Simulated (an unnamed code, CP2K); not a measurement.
# Random packing of Ta2O5 (77 atoms) in CP2K, part 2 of 2

How do the settings of CP2K change the result for random packing of Ta2O5 (77 atoms)? A plane-wave run serves as the yardstick.

Program: CP2K 2026.2; the method stands at each step. Banners, paths, timers and routine set-up lines are dropped from the logs unmarked, and long logs keep their key lines alone; longer cuts are marked.

So far. Step 2 (PBE, DZVP-MOLOPT-SR, 600/50 Ry, diagonalisation): Forces lie 2.0 % from the reference's; the SCF took 106 steps. Step 3 (RPBE, PBE potentials, DZVP-MOLOPT-SR, 600/50 Ry …): Against the first run (2.0 %), the force difference from the reference is 4.2 %; the model has changed, so this is no error of the program alone.

**4. PBE, DZVP-MOLOPT-SR, 300/50 Ry, diagonalisation**

Method: Kohn-Sham DFT, PBE, GTH-PBE pseudopotentials, Gaussian and plane waves, DZVP-MOLOPT-SR-GTH, diagonalisation.

Input file input.inp:

```
&GLOBAL
  PROJECT cell
  RUN_TYPE ENERGY_FORCE
  PRINT_LEVEL LOW
&END GLOBAL
&FORCE_EVAL
  METHOD QS
  STRESS_TENSOR ANALYTICAL
  &DFT
    BASIS_SET_FILE_NAME BASIS_MOLOPT
    POTENTIAL_FILE_NAME GTH_POTENTIALS
    &MGRID
      CUTOFF 300
      REL_CUTOFF 50
    &END MGRID
    &QS
      EPS_DEFAULT 1.0E-12
    &END QS
    &SCF
      SCF_GUESS ATOMIC
      EPS_SCF 1.0E-06
      MAX_SCF 200
      ADDED_MOS 14
      &DIAGONALIZATION
        ALGORITHM STANDARD
      &END DIAGONALIZATION
      &SMEAR ON
        METHOD FERMI_DIRAC
        ELECTRONIC_TEMPERATURE [K] 580
      &END SMEAR
      &MIXING
        METHOD BROYDEN_MIXING
        ALPHA 0.3
        NBROYDEN 8
      &END MIXING
      &PRINT
        &RESTART OFF
        &END RESTART
      &END PRINT
    &END SCF
    &XC
      &XC_FUNCTIONAL PBE
      &END XC_FUNCTIONAL
    &END XC
    &PRINT
      &MULLIKEN ON
      &END MULLIKEN
      &HIRSHFELD ON
        SHAPE_FUNCTION DENSITY
      &END HIRSHFELD
      &MO ON
        EIGENVALUES T
        OCCUPATION_NUMBERS T
        MO_INDEX_RANGE 297 320
        &EACH
          QS_SCF 0
        &END EACH
        ADD_LAST NUMERIC
      &END MO
    &END PRINT
  &END DFT
  &SUBSYS
    &CELL
      A 10.32790 0.00000 0.00000
      B 0.00000 10.32790 0.00000
      C 0.00000 0.00000 10.32790
    &END CELL
    &COORD
[... 77 atom lines left out: the same atoms as in the first run ...]
    &END COORD
    &KIND Ta
      BASIS_SET DZVP-MOLOPT-SR-GTH-q13
      POTENTIAL GTH-PBE-q13
    &END KIND
    &KIND O
      BASIS_SET DZVP-MOLOPT-SR-GTH-q6
      POTENTIAL GTH-PBE-q6
    &END KIND
  &END SUBSYS
  &PRINT
    &FORCES ON
    &END FORCES
    &STRESS_TENSOR ON
    &END STRESS_TENSOR
  &END PRINT
&END FORCE_EVAL
```

Started as:

```bash
> OMP_NUM_THREADS=2 cp2k.psmp -i input.inp > output.txt
```

Numbers of over 12 decimals in the logs are rounded to 6 here.

The program printed:

```text
CP2K| version string:                                       CP2K version 2026.2
 CP2K| Input file name                                                 input.inp
 GLOBAL| Basis set file name                                        BASIS_MOLOPT
 GLOBAL| Potential file name                                      GTH_POTENTIALS
[... lines left out ...]
 Number of electrons:                                                        616
[... lines left out ...]
  Step     Update method    Convergence         Total energy    Change
[... lines left out ...]
  *** SCF run converged in   103 steps ***
[... lines left out ...]
  Fermi energy:                                                 0.185942
  Total energy:                                             -2159.098626
  Total energy (extrapolated to T->0):                      -2159.087203
[... lines left out ...]
 MO| E(Fermi):            0.185942 a.u.          5.059729 eV
[... lines left out ...]
 ENERGY| Total FORCE_EVAL ( QS ) energy [hartree]          -2159.098626
[... lines left out ...]
 FORCES|      1  7.34225456E-02 -5.94222524E-02  5.46719760E-02   1.09137066E-01
 FORCES|      2 -6.42442891E-02  2.63095424E-02 -8.88161766E-02   1.12729029E-01
 FORCES|      3 -5.63874666E-02 -4.23573433E-02  2.47993756E-03   7.05679886E-02
[...]
FORCES|     76 -2.03388313E-02 -2.45014499E-02 -2.46902979E-03   3.19387729E-02
 FORCES|     77 -3.06477370E-03  3.29241808E-02  6.66021690E-02   7.43588827E-02
 FORCES| Sum     3.18046483E-02 -1.59405797E-02  1.77124186E-02
 FORCES| Total atomic force                                       3.97412570E-02
 STRESS| Analytical stress tensor [bar]
 STRESS|                        x                   y                   z
 STRESS|      x       -2.66446755548E+05  -7.43888471273E+03   3.42770363257E+04
 STRESS|      y       -7.43888471273E+03  -3.08368618152E+05   3.00769106194E+04
 STRESS|      z        3.42770363257E+04   3.00769106194E+04  -2.75889738339E+05
 STRESS| 1/3 Trace                                            -2.83568370680E+05
```

Against the reference:

```yaml
r_m_s_force_component: 2.361 eV/Å
r_m_s_difference_of_force_components: 104.2 meV/Å
longest_difference_of_force_vectors: 383.9 meV/Å
force_difference_over_r_m_s_force: 4.411 %
slope_of_forces_against_the_reference_s: 0.998
correlation_of_force_components: 0.999
pressure: -28.36 GPa
pressure_difference: -0.5902 GPa
energy_less_the_same_level_run_s: -3.709 meV/atom
r_m_s_force_difference_from_the_same_level_run: 105.7 meV/Å
```

This is a coarse setting, run to see what it loses.

Against the first run (2.0 %), the force difference from the reference is 4.4 %: the grid matters here.

The forces add up to 2.0 eV/Å instead of zero, usually a sign of too coarse a grid.

**5. All runs compared**

Differences are against the plane-wave reference, forces as r.m.s. over components; share is that over the reference's r.m.s. force, slope the least-squares factor from reference forces to these. Total energies of different programs have different zeros and aren't compared.

```
                                                                  run  Δ force, r.m.s. (meV/Å)  share (%)  slope  Δ pressure (GPa)  cores  CPU time  memory (GiB)
                                                            reference                        -          -      -                 -      4      62 s           1.4
                 CP2K PBE, DZVP-MOLOPT-SR, 600/50 Ry, diagonalisation                     46.3       1.96  1.003            -0.743      4         -             -
CP2K RPBE, PBE potentials, DZVP-MOLOPT-SR, 600/50 Ry, diagonalisation                     98.7       4.18  1.005              2.26      4         -             -
        CP2K PBE, DZVP-MOLOPT-SR, 300/50 Ry, diagonalisation (coarse)                      104       4.41  0.998            -0.590      2         -             -
```

Rows marked coarse were listed beforehand as settings not expected to be converged; some can still land near the reference.

CPU time is summed over cores on a shared host, where runs went side by side, so it is rough. Memory under MPI is the largest rank's times the ranks.

Mean charges by element (e), by run and scheme:

```csv
run,scheme,Ta,O
reference,Löwdin,+1.23,-0.43
"CP2K PBE, DZVP-MOLOPT-SR, 600/50 Ry, diagonalisation",Mulliken,+0.78,-0.31
"CP2K PBE, DZVP-MOLOPT-SR, 600/50 Ry, diagonalisation",Hirshfeld,+0.47,-0.19
"CP2K RPBE, PBE potentials, DZVP-MOLOPT-SR, 600/50 Ry, diagonalisation",Mulliken,+0.83,-0.33
"CP2K RPBE, PBE potentials, DZVP-MOLOPT-SR, 600/50 Ry, diagonalisation",Hirshfeld,+0.49,-0.19
```

The reference's Löwdin charges lack the electrons that the projection spills, 0.040 e an atom on average.

Within one program, basis, potentials and functional, energies share a zero. Each run against its twin at the usual cutoff or grid and solver:

```
                                                 run                                        twin  Δ energy (meV/atom)  Δ force, r.m.s. (meV/Å)
CP2K PBE, DZVP-MOLOPT-SR, 300/50 Ry, diagonalisation  DZVP-MOLOPT-SR, 600/50 Ry, diagonalisation                -3.71                      106
```

Further runs of this program without a result: CP2K GFN1-xTB, diagonalisation (not converged); CP2K PBE, SZV-MOLOPT-SR, 600/50 Ry, diagonalisation (cut off at its time limit).

**6. Outcome**

```yaml
nearest_in_forces: CP2K PBE, DZVP-MOLOPT-SR, 600/50 Ry, diagonalisation, 2.0 %
```

In words: The PBE run in local orbitals, coarse settings apart, differs by 2.0 % (CP2K PBE, DZVP-MOLOPT-SR, 600/50 Ry, diagonalisation); basis, grid and potentials can all enter. Rows with another functional or a dispersion term differ by 4.2 % (CP2K RPBE, PBE potentials, DZVP-MOLOPT-SR, 600/50 Ry, diagonalisation), which mixes the change of model with differences of basis and potentials, some of them made for another functional. CP2K RPBE, PBE potentials, DZVP-MOLOPT-SR, 600/50 Ry, diagonalisation needed 110 SCF steps. Runs with settings chosen to be coarse differ by 4.4 % (CP2K PBE, DZVP-MOLOPT-SR, 300/50 Ry, diagonalisation), their programs' other errors included. Charges hang on scheme and program or settings: among these rows the mean for Ta runs from +0.47 to +1.23 e. The reference's stress is far from hydrostatic: its diagonal is -26.0, -30.2, -27.0 GPa, compression counted positive. The reference's pressure of -28 GPa belongs to a cell and atoms that aren't relaxed at this level. The electronic-structure runs sample only Γ, in a cell whose shortest periodic width is 10 Å, which is coarse for a cell with partly filled levels. Spin–orbit coupling is left out, which matters for the levels of the heavy elements.

[Also dropped from logs without a mark: logging warnings of Python, and SIESTA's first energy breakdown and zero terms.]

[Logs are printed without paths, hosts, clocks, repeated set-up lines and the standing remarks that a program may print on its own settings, such as how far it seeks lower states.]

[Hosts, paths, dates, database ids (printed as entryN), source tags and the programs' standing remarks are cut or masked in the printed files.]
